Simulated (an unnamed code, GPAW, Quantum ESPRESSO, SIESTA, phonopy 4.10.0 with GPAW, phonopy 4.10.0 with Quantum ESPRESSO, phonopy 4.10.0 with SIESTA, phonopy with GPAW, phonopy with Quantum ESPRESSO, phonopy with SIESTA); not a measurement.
## Li3HS (Pm-3m): zone-centre modes from displaced atoms

Wanted: relaxed cell and Γ modes of Li3HS (Pm-3m), from more than one program.

Program: Quantum ESPRESSO 7.5. Level of theory: DFT PBEsol, plane waves, GBRV ultrasoft pseudopotentials (first level). Results are calculated unless marked as measured.

Most raw output is cut from this account.

**1. Set-up**

Symmetry: Pm-3m, No. 221, cubic system. Conventional cell: a = 4.940 Å, b = 4.940 Å, c = 4.940 Å, α = 90.00°, β = 90.00°, γ = 90.00°. Nearest to H lie 12 Li at 3.49 Å. Nearest to S lie 6 Li at 2.47 Å. Nearest to Li lie 2 S at 2.47 Å. Farther neighbours and most contacts between anions are not listed.

As a file:

```cif
data_structure
_symmetry_space_group_name_H-M 'P 1'
_symmetry_Int_Tables_number 1
_cell_length_a 4.9400
_cell_length_b 4.9400
_cell_length_c 4.9400
_cell_angle_alpha 90.000
_cell_angle_beta 90.000
_cell_angle_gamma 90.000
_cell_volume 120.55
loop_
_atom_site_label
_atom_site_type_symbol
_atom_site_fract_x
_atom_site_fract_y
_atom_site_fract_z
_atom_site_occupancy
H1 H 0.00000 0.00000 0.00000 1
S2 S 0.50000 0.50000 0.50000 1
Li3 Li 0.50000 0.50000 0.00000 1
Li4 Li 0.50000 0.00000 0.50000 1
Li5 Li 0.00000 0.50000 0.50000 1
```

**2. A probe with smearing**

A cheap run with smearing and empty bands tells whether the crystal has a gap, which sets the smearing width and the k meshes later on.

This step: DFT PBEsol, scalar-relativistic, plane waves, PAW; PAW set soft_1 (unnamed code).

Input file input.yaml:

```yaml
crystal:
  lattice:
    - [4.94, 0.0, 0.0]
    - [0.0, 4.94, 0.0]
    - [0.0, 0.0, 4.94]
  atoms:
    - { symbol: H, position: [0.0, 0.0, 0.0] }
    - { symbol: S, position: [0.5, 0.5, 0.5] }
    - { symbol: Li, position: [0.5, 0.5, 0.0] }
    - { symbol: Li, position: [0.5, 0.0, 0.5] }
    - { symbol: Li, position: [0.0, 0.5, 0.5] }
kpoints:
  mp_grid: { grid: [4, 4, 4] }
hamiltonian:
  xc: pbesol
  pseudopotentials: { kind: paw, paw: { folder: soft_1 }, xc_functional: pbe }
scf:
  occupations: { method: gaussian, width: 0.1 }
output:
  forces: true
  stress: true
  eigenvalues: true
```

On the command line:

```bash
> dft run input.yaml --threads 2 --pin off --max-ram 5120MiB --backend cpu --events-out ev --progress --plain --runs-dir out
```

Run time: 0.68 s. Hardware: 2 threads of Arm Neoverse V2, shared host; peak memory 0.3 GiB; 1.2 s of CPU time.

Worked out from the results:

| Item | Value |
| --- | --- |
| pressure | -4.267 GPa |
| gap on the k-mesh | 2.193 eV |
| volume per atom | 24.11 Å³ |

A gap of 2.2 eV opens on this mesh, so the crystal is taken as an insulator; the start stands at -4.3 GPa.

**3. The level's own cell, Quantum ESPRESSO PBEsol**

A level has its own equilibrium cell, which is sought here; levels that aren't relaxed below take the first one's cell. Plane waves with GBRV ultrasoft potentials: the basis doesn't move with the atoms and converges with the cutoff.

This step: DFT PBEsol, plane waves, GBRV ultrasoft pseudopotentials (Quantum ESPRESSO 7.5).

Input file relax.py:

```python
import os
import numpy as np
from ase.io import read, write
from ase.calculators.espresso import Espresso, EspressoProfile
from ase.constraints import FixSymmetry
from ase.optimize import BFGS
from ase.filters import FrechetCellFilter

def calculator(label):
    return Espresso(profile=EspressoProfile(command='mpirun -n 2 pw.x -nk 2', pseudo_dir=os.path.abspath('pseudo')), directory=label,
                    pseudopotentials={'H': 'H.upf', 'S': 'S.upf', 'Li': 'Li.upf'}, kpts=(6, 6, 6),
                    input_data=dict(ecutwfc=61.0, ecutrho=366.0, occupations='smearing', smearing='gaussian', degauss=0.002, conv_thr=1e-10,
                                    mixing_beta=0.7, electron_maxstep=200, tprnfor=True, tstress=True))

atoms = read('POSCAR')
atoms.set_constraint(FixSymmetry(atoms, symprec=1e-3))
atoms.calc = calculator('relax')
opt = BFGS(FrechetCellFilter(atoms), trajectory='relax.traj')
if not opt.run(fmax=0.002, steps=80):
    raise RuntimeError('relaxation not converged')
print('cell', atoms.cell.cellpar().round(4), 'volume per atom', round(atoms.get_volume() / len(atoms), 4))
```

Input file POSCAR:

```
H  S  Li
 1.0000000000000000
     4.9400000000000004    0.0000000000000000    0.0000000000000000
     0.0000000000000000    4.9400000000000004    0.0000000000000000
     0.0000000000000000    0.0000000000000000    4.9400000000000004
 H   S   Li 
   1   1   3
Direct
  0.0000000000000000  0.0000000000000000  0.0000000000000000
  0.5000000000000000  0.5000000000000000  0.5000000000000000
  0.5000000000000000  0.5000000000000000  0.0000000000000000
  0.5000000000000000  0.0000000000000000  0.5000000000000000
  0.0000000000000000  0.5000000000000000  0.5000000000000000
```

On the command line:

```bash
> python relax.py
```

The steps of the relaxation:

| step | energy less that of the first step (eV) | volume (Å³) |
| --- | --- | --- |
| 1 | 0.0000 | 120.55 |
| 2 | -0.0176 | 119.89 |
| 3 | -0.3233 | 106.33 |
| 4 | -0.4558 | 94.31 |
| 5 | -0.4581 | 92.46 |
| 6 | -0.4581 | 92.68 |

| conventional cell, symmetrised | before | after | change |
| --- | --- | --- | --- |
| a (Å) | 4.940 | 4.525 | -8.4 % |
| b (Å) | 4.940 | 4.525 | -8.4 % |
| c (Å) | 4.940 | 4.525 | -8.4 % |
| volume (Å³/atom) | 24.11 | 18.54 | -23.1 % |

The relaxed structure:

```xyz
5
Lattice="4.5254 0.0000 0.0000 0.0000 4.5254 0.0000 0.0000 0.0000 4.5254" Properties=species:S:1:pos:R:3 pbc="T T T"
H     0.0000    0.0000    0.0000
S     2.2627    2.2627    2.2627
Li    2.2627    2.2627    0.0000
Li    2.2627    0.0000    2.2627
Li    0.0000    2.2627    2.2627
```

Numbers from this step:

```yaml
volume_per_atom: 18.54 Å³
```

The cutoff is raised for this step, since the stress converges more slowly than the forces and a low one would shrink the cell.

**4. Displaced cells, Quantum ESPRESSO PBEsol (own cell)**

At the zone centre all cells move alike, so single atoms of the unit cell are moved, by 0.02 Å along the few directions that symmetry leaves unlike.

Input file forces.py:

```python
import os
import numpy as np
from ase.io import read, write
from ase.calculators.espresso import Espresso, EspressoProfile
from glob import glob

def calculator(label):
    return Espresso(profile=EspressoProfile(command='mpirun -n 2 pw.x -nk 2', pseudo_dir=os.path.abspath('pseudo')), directory=label,
                    pseudopotentials={'H': 'H.upf', 'S': 'S.upf', 'Li': 'Li.upf'}, kpts=(6, 6, 6),
                    input_data=dict(ecutwfc=45.0, ecutrho=270.0, occupations='smearing', smearing='gaussian', degauss=0.002, conv_thr=1e-10,
                                    mixing_beta=0.7, electron_maxstep=200, tprnfor=True, tstress=False))

forces = []
for name in sorted(glob('POSCAR-*')):
    atoms = read(name, format='vasp')
    atoms.calc = calculator(name.replace('POSCAR', 'disp'))
    forces.append(atoms.get_forces())
    print(name, 'energy', round(atoms.get_potential_energy(), 6), 'eV  largest force', round(float(abs(forces[-1]).max()), 5), 'eV/A', flush=True)
np.save('forces.npy', np.array(forces))
```

Input file POSCAR:

```
H  S  Li
 1.0000000000000000
     4.5253753000000012    0.0000000000000000    0.0000000000000000
     0.0000000000000000    4.5253753000000012    0.0000000000000000
     0.0000000000000000    0.0000000000000000    4.5253753000000012
 H   S   Li 
   1   1   3
Direct
  0.0000000000000000  0.0000000000000000  0.0000000000000000
  0.5000000000000000  0.5000000000000000  0.5000000000000000
  0.5000000000000000  0.5000000000000000  0.0000000000000000
  0.5000000000000000  0.0000000000000000  0.5000000000000000
  0.0000000000000000  0.5000000000000000  0.5000000000000000
```

Input file displace.py:

```python
import phonopy
from phonopy.interface.calculator import read_crystal_structure, write_supercells_with_displacements

cell, info = read_crystal_structure('POSCAR', interface_mode='vasp')
ph = phonopy.Phonopy(cell, supercell_matrix=[1, 1, 1], primitive_matrix='P')
ph.generate_displacements(distance=0.02)
write_supercells_with_displacements('vasp', ph.supercell, ph.supercells_with_displacements)
ph.save('phonopy_disp.yaml')
print(len(ph.supercells_with_displacements), 'displaced supercells of', len(ph.supercell), 'atoms')
```

On the command line:

```bash
> python displace.py
> python forces.py
```

The largest force components lie between 0.018 and 0.15 eV/Å. The forces are taken at 45 Ry, well under the cutoff of the relaxation, so they carry a larger basis error.

**5. From forces to phonons, Quantum ESPRESSO PBEsol (own cell)**

Forces over shifts give the constants, symmetry fills in the rest, and the drift of the forces is removed so that the acoustic modes vanish at Γ.

Input file phonons.py:

```python
import numpy as np
import phonopy

ph = phonopy.load('phonopy_disp.yaml', produce_fc=False, is_nac=False)
f = np.load('forces.npy')
ph.forces = f - f.mean(axis=1, keepdims=True)
ph.produce_force_constants()
ph.symmetrize_force_constants()
ph.run_qpoints([[0, 0, 0]])
print('THz', np.round(ph.qpoints.frequencies[0], 3))
ph.set_irreps([0, 0, 0], degeneracy_tolerance=0.05)
ph.show_irreps()
```

On the command line:

```bash
> python phonons.py
```

Numbers from this step:

| Item | Value |
| --- | --- |
| highest optical zone-centre mode (no LO-TO term) | 598.5 cm⁻¹ |
| lowest optical zone-centre mode | -375.6 cm⁻¹ |

No LO-TO term; unit eigenvectors of the mass-weighted matrix. The modes at Γ (shares of kinetic energy by element, %) (negative means imaginary):

| mode | frequency (cm⁻¹) | symmetry | H % | S % | Li % |
| --- | --- | --- | --- | --- | --- |
| 1 | -375.6 | T1u | 63 | 4 | 33 |
| 2 | -375.6 | T1u | 63 | 4 | 33 |
| 3 | -375.6 | T1u | 63 | 4 | 33 |
| 4 | -120.5 | T2u | 0 | 0 | 100 |
| 5 | -120.5 | T2u | 0 | 0 | 100 |
| 6 | -120.5 | T2u | 0 | 0 | 100 |
| 7 | 0.0 | T1u | 2 | 59 | 39 |
| 8 | 0.0 | T1u | 2 | 59 | 39 |
| 9 | 0.0 | T1u | 2 | 59 | 39 |
| 10 | 288.2 | T1u | 35 | 22 | 43 |
| 11 | 288.2 | T1u | 35 | 22 | 43 |
| 12 | 288.2 | T1u | 35 | 22 | 43 |
| 13 | 598.5 | T1u | 0 | 15 | 85 |
| 14 | 598.5 | T1u | 0 | 15 | 85 |
| 15 | 598.5 | T1u | 0 | 15 | 85 |

Displacements in mode 3 (-375.6 cm⁻¹), the largest set to 1:
```
H1   0.01  1.00 -0.75
S2   0.00  0.05 -0.03
Li3  0.00 -0.19 -0.02
Li4  0.00  0.03  0.15
Li5  0.00 -0.19  0.15
```

Displacements in mode 5 (-120.5 cm⁻¹), the largest set to 1:
```
H1   0.00  0.00  0.00
S2   0.00  0.00  0.00
Li3  0.44 -1.00  0.00
Li4 -0.44  0.00  0.00
Li5  0.00  1.00  0.00
```

The lowest optical mode at Γ is imaginary, 376i cm⁻¹.

**6. Displaced cells, SIESTA PBEsol TZP**

Strictly confined atomic orbitals (TZP) keep the basis small; forces then carry an error of the basis and a ripple from the real-space grid.

This step: DFT PBEsol, numerical atomic orbitals (TZP), PseudoDojo norm-conserving pseudopotentials converted to PSML (SIESTA 5.4.2).

Input file forces.py:

```python
import os
import numpy as np
from ase.io import read, write
from ase.units import Rydberg
from ase.calculators.siesta import Siesta
from ase.calculators.siesta.parameters import Species
from glob import glob

def calculator(label):
    return Siesta(label='siesta', directory=label, command='mpirun -n 2 siesta < PREFIX.fdf > PREFIX.out', xc='PBEsol', basis_set='TZP',
                  energy_shift=0.01 * Rydberg, mesh_cutoff=800 * Rydberg, spin='non-polarized', pseudo_path=os.path.abspath('pseudo'), symlink_pseudos=True,
                  species=[Species(symbol=e, basis_set='TZP', pseudopotential=e + '.psml') for e in ['H', 'S', 'Li']],
                  fdf_arguments={'kgrid.MonkhorstPack': ['6 0 0 0.0', '0 6 0 0.0', '0 0 6 0.0'], 'SCF.DM.Tolerance': 1e-6, 'MaxSCFIterations': 200, 'SCF.MustConverge': True,
                                 'ElectronicTemperature': '0.01 eV', 'SCF.Mixer.Weight': 0.2, 'SCF.Mixer.History': 8, 'Diag.ParallelOverK': True, 'PAO.Polarization.NonPerturbative': True,
                                 'Grid.CellSampling': ['0.5 0.5 0.0', '0.5 0.0 0.5', '0.0 0.5 0.5']})

forces = []
for name in sorted(glob('POSCAR-*')):
    atoms = read(name, format='vasp')
    atoms.calc = calculator(name.replace('POSCAR', 'disp'))
    forces.append(atoms.get_forces())
    print(name, 'energy', round(atoms.get_potential_energy(), 6), 'eV  largest force', round(float(abs(forces[-1]).max()), 5), 'eV/A', flush=True)
np.save('forces.npy', np.array(forces))
```

POSCAR is that of step 4.

displace.py is that of step 4.

On the command line:

```bash
> python displace.py
> python forces.py
```

Worked out from the results:

* net force left over, by displaced cell: 1.00e-5, 1.60e-4, 1.00e-5 eV/Å

The largest force components lie between 0.018 and 0.16 eV/Å.

**7. Force constants by phonopy, SIESTA PBEsol TZP**

phonons.py is that of step 5.

On the command line:

```bash
> python phonons.py
```

Numbers from this step:

| Property | Result |
| --- | --- |
| highest optical zone-centre mode (no LO-TO term) | 617.6 cm⁻¹ |
| lowest optical zone-centre mode | -382.6 cm⁻¹ |

No LO-TO term; unit eigenvectors of the mass-weighted matrix. The modes at Γ (shares of kinetic energy by element, %) (negative means imaginary):

| mode | frequency (cm⁻¹) | symmetry | H % | S % | Li % |
| --- | --- | --- | --- | --- | --- |
| 1 | -382.6 | T1u | 63 | 4 | 33 |
| 2 | -382.6 | T1u | 63 | 4 | 33 |
| 3 | -382.6 | T1u | 63 | 4 | 33 |
| 4 | -135.4 | T2u | 0 | 0 | 100 |
| 5 | -135.4 | T2u | 0 | 0 | 100 |
| 6 | -135.4 | T2u | 0 | 0 | 100 |
| 7 | 0.0 | T1u | 2 | 59 | 39 |
| 8 | 0.0 | T1u | 2 | 59 | 39 |
| 9 | 0.0 | T1u | 2 | 59 | 39 |
| 10 | 286.1 | T1u | 35 | 21 | 43 |
| 11 | 286.1 | T1u | 35 | 21 | 43 |
| 12 | 286.1 | T1u | 35 | 21 | 43 |
| 13 | 617.6 | T1u | 0 | 15 | 85 |
| 14 | 617.6 | T1u | 0 | 15 | 85 |
| 15 | 617.6 | T1u | 0 | 15 | 85 |

The highest optical mode goes from 599 cm⁻¹ in the first level to 618 cm⁻¹ in the same cell.

**8. Side by side: Quantum ESPRESSO PBEsol GBRV ultrasoft 45 (own cell) and SIESTA PBEsol TZP**

Both runs label their modes, so like is set beside like.

Worked out from the results:

- root-mean-square difference: 12.62 cm⁻¹
- largest difference: 19.06 cm⁻¹

Optical modes, paired by symmetry label. Frequencies side by side, by row:

| q (reciprocal lattice) | mode | Quantum ESPRESSO PBEsol GBRV ultrasoft 45 (own cell) (cm⁻¹) | SIESTA PBEsol TZP (cm⁻¹) |
| --- | --- | --- | --- |
| 0 0 0 | 1 | -375.6 | -382.6 |
| 0 0 0 | 2 | -375.6 | -382.6 |
| 0 0 0 | 3 | -375.6 | -382.6 |
| 0 0 0 | 4 | -120.5 | -135.4 |
| 0 0 0 | 5 | -120.5 | -135.4 |
| 0 0 0 | 6 | -120.5 | -135.4 |
| 0 0 0 | 10 | 288.2 | 286.1 |
| 0 0 0 | 11 | 288.2 | 286.1 |
| 0 0 0 | 12 | 288.2 | 286.1 |
| 0 0 0 | 13 | 598.5 | 617.6 |
| 0 0 0 | 14 | 598.5 | 617.6 |
| 0 0 0 | 15 | 598.5 | 617.6 |

The largest difference on the solved modes is 19.1 cm⁻¹, 3.2 % of the first level's highest frequency, on a mode that goes from 599 to 618 cm⁻¹.

**9. Displaced cells, GPAW LDA szp(dzp)**

Atomic orbitals (szp(dzp)) on a grid make a smaller and less complete basis than plane waves.

This step: DFT LDA, scalar-relativistic, numerical atomic orbitals (szp(dzp)), GPAW PAW setups (GPAW 26.7.0).

Input file forces.py:

```python
import os
import numpy as np
from ase.io import read, write
from gpaw import GPAW, FermiDirac
from glob import glob
from ase.parallel import parprint, world

def calculator(label):
    return GPAW(mode='lcao', basis='szp(dzp)', h=0.14, xc='LDA', kpts={'size': (6, 6, 6), 'gamma': True},
                occupations=FermiDirac(0.01), convergence={'density': 1e-7}, maxiter=200, txt=label + '.txt')

forces = []
for name in sorted(glob('POSCAR-*')):
    atoms = read(name, format='vasp')
    atoms.calc = calculator(name.replace('POSCAR', 'disp'))
    forces.append(atoms.get_forces())
    parprint(name, 'energy', round(atoms.get_potential_energy(), 6), 'eV  largest force', round(float(abs(forces[-1]).max()), 5), 'eV/A', flush=True)
if world.rank == 0:
    np.save('forces.npy', np.array(forces))
```

POSCAR is that of step 6.

displace.py is that of step 6.

On the command line:

```bash
> python displace.py
> mpirun -n 2 gpaw python forces.py
```

Worked out from the results:

```
net force left over, by displaced cell : 0.01213, 0.01072, 0.00353 eV/Å
```

The largest force components lie between 0.021 and 0.19 eV/Å. The forces don't sum to zero: up to 0.012 eV/Å is left over, a ripple of the grid that the frequencies inherit.

**10. From forces to phonons, GPAW LDA szp(dzp)**

phonons.py is that of step 7.

On the command line:

```bash
> python phonons.py
```

Worked out from the results:

| Item | Value |
| --- | --- |
| highest optical zone-centre mode (no LO-TO term) | 668.8 cm⁻¹ |
| lowest optical zone-centre mode | -381.7 cm⁻¹ |

No LO-TO term; unit eigenvectors of the mass-weighted matrix. The modes at Γ (shares of kinetic energy by element, %) (negative means imaginary):

| mode | frequency (cm⁻¹) | symmetry | H % | S % | Li % |
| --- | --- | --- | --- | --- | --- |
| 1 | -381.7 | T1u | 49 | 7 | 44 |
| 2 | -381.7 | T1u | 49 | 7 | 44 |
| 3 | -381.7 | T1u | 49 | 7 | 44 |
| 4 | -162.2 | T2u | 0 | 0 | 100 |
| 5 | -162.2 | T2u | 0 | 0 | 100 |
| 6 | -162.2 | T2u | 0 | 0 | 100 |
| 7 | 0.0 | T1u | 2 | 59 | 39 |
| 8 | 0.0 | T1u | 2 | 59 | 39 |
| 9 | 0.0 | T1u | 2 | 59 | 39 |
| 10 | 360.3 | T1u | 49 | 19 | 32 |
| 11 | 360.3 | T1u | 49 | 19 | 32 |
| 12 | 360.3 | T1u | 49 | 19 | 32 |
| 13 | 668.8 | T1u | 0 | 15 | 85 |
| 14 | 668.8 | T1u | 0 | 15 | 85 |
| 15 | 668.8 | T1u | 0 | 15 | 85 |

The highest optical mode goes from 599 cm⁻¹ in the first level to 669 cm⁻¹ in the same cell, which was relaxed with PBEsol and not with LDA.

**11. The two compared: Quantum ESPRESSO PBEsol GBRV ultrasoft 45 (own cell) and GPAW LDA szp(dzp)**

Worked out from the results:

```
root-mean-square difference : 54.56 cm⁻¹
largest difference          : 72.06 cm⁻¹
```

Optical modes, paired by symmetry label. Frequencies side by side, by row:

| q (reciprocal lattice) | mode | Quantum ESPRESSO PBEsol GBRV ultrasoft 45 (own cell) (cm⁻¹) | GPAW LDA szp(dzp) (cm⁻¹) |
| --- | --- | --- | --- |
| 0 0 0 | 1 | -375.6 | -381.7 |
| 0 0 0 | 2 | -375.6 | -381.7 |
| 0 0 0 | 3 | -375.6 | -381.7 |
| 0 0 0 | 4 | -120.5 | -162.2 |
| 0 0 0 | 5 | -120.5 | -162.2 |
| 0 0 0 | 6 | -120.5 | -162.2 |
| 0 0 0 | 10 | 288.2 | 360.3 |
| 0 0 0 | 11 | 288.2 | 360.3 |
| 0 0 0 | 12 | 288.2 | 360.3 |
| 0 0 0 | 13 | 598.5 | 668.8 |
| 0 0 0 | 14 | 598.5 | 668.8 |
| 0 0 0 | 15 | 598.5 | 668.8 |

The largest difference on the solved modes is 72.1 cm⁻¹, 12 % of the first level's highest frequency, on a mode that goes from 288 to 360 cm⁻¹.

**12. All levels side by side**

Results are set side by side.

Optical modes at the zone centre, no LO-TO term. Levels:

| level | volume (Å³/atom) | highest (cm⁻¹) | median (cm⁻¹) | lowest optical (cm⁻¹) | imaginary modes |
| --- | --- | --- | --- | --- | --- |
| Quantum ESPRESSO PBEsol GBRV ultrasoft 45 (own cell) | 18.54 | 598.5 | 83.8 | -375.6 | 6 |
| SIESTA PBEsol TZP | 18.54 | 617.6 | 75.3 | -382.6 | 6 |
| GPAW LDA szp(dzp) | 18.54 | 668.8 | 99 | -381.7 | 6 |

The highest mode spans 598.5 to 668.8 cm⁻¹ over the rows.

**13. Outcome**

| Quantity | Value |
| --- | --- |
| space group after relaxation | Pm-3m |
| highest and lowest optical mode, Quantum ESPRESSO PBEsol GBRV ultrasoft 45 (own cell) | 598 and -376 cm⁻¹ |
| highest and lowest optical mode, SIESTA PBEsol TZP | 618 and -383 cm⁻¹ |
| highest and lowest optical mode, GPAW LDA szp(dzp) | 669 and -382 cm⁻¹ |
| highest optical zone-centre mode (no LO-TO term) (first level) | 598.5 cm⁻¹ |

**Reading.** With Quantum ESPRESSO PBEsol the optical modes of Li3HS at the zone centre run from 376i to 599 cm⁻¹, so the structure is a saddle point at this level. Without the LO-TO term the highest polar mode is the transverse one. In the first level's cell, SIESTA PBEsol TZP misses Quantum ESPRESSO PBEsol GBRV ultrasoft 45 by 2.1 %, and GPAW LDA szp(dzp), the farthest, misses it by 9.1 % of its highest frequency (root mean square). SIESTA PBEsol TZP and GPAW LDA szp(dzp) stand 7.9 % apart by the same measure. Imaginary modes count as negative numbers here; near zero a small change of the force constants moves a frequency far, so these shares overstate differences in soft modes and another measure could rank the levels otherwise. The forces of GPAW LDA szp(dzp) don't sum to zero, a ripple of the grid, which takes part in the differences above. Every level has imaginary modes at the zone centre, so this structure is a saddle point. No LO-TO term was added to the displaced-cell results, so polar modes near Γ lack their splitting. These are harmonic frequencies at zero temperature: anharmonic shifts and linewidths and thermal expansion are left out. The unnamed code's run uses PAW files made for PBE under another functional. The structure is a hypothetical one, built on a prototype.

[Host names and launcher messages were left out of these logs when they were recorded.]

[Logs are printed without paths, hosts, clocks, repeated set-up lines and the standing remarks that a program may print on its own settings, such as how far it seeks lower states.]

[Hosts, paths, dates, database ids (printed as entryN), source tags and the programs' standing remarks are cut or masked in the printed files.]
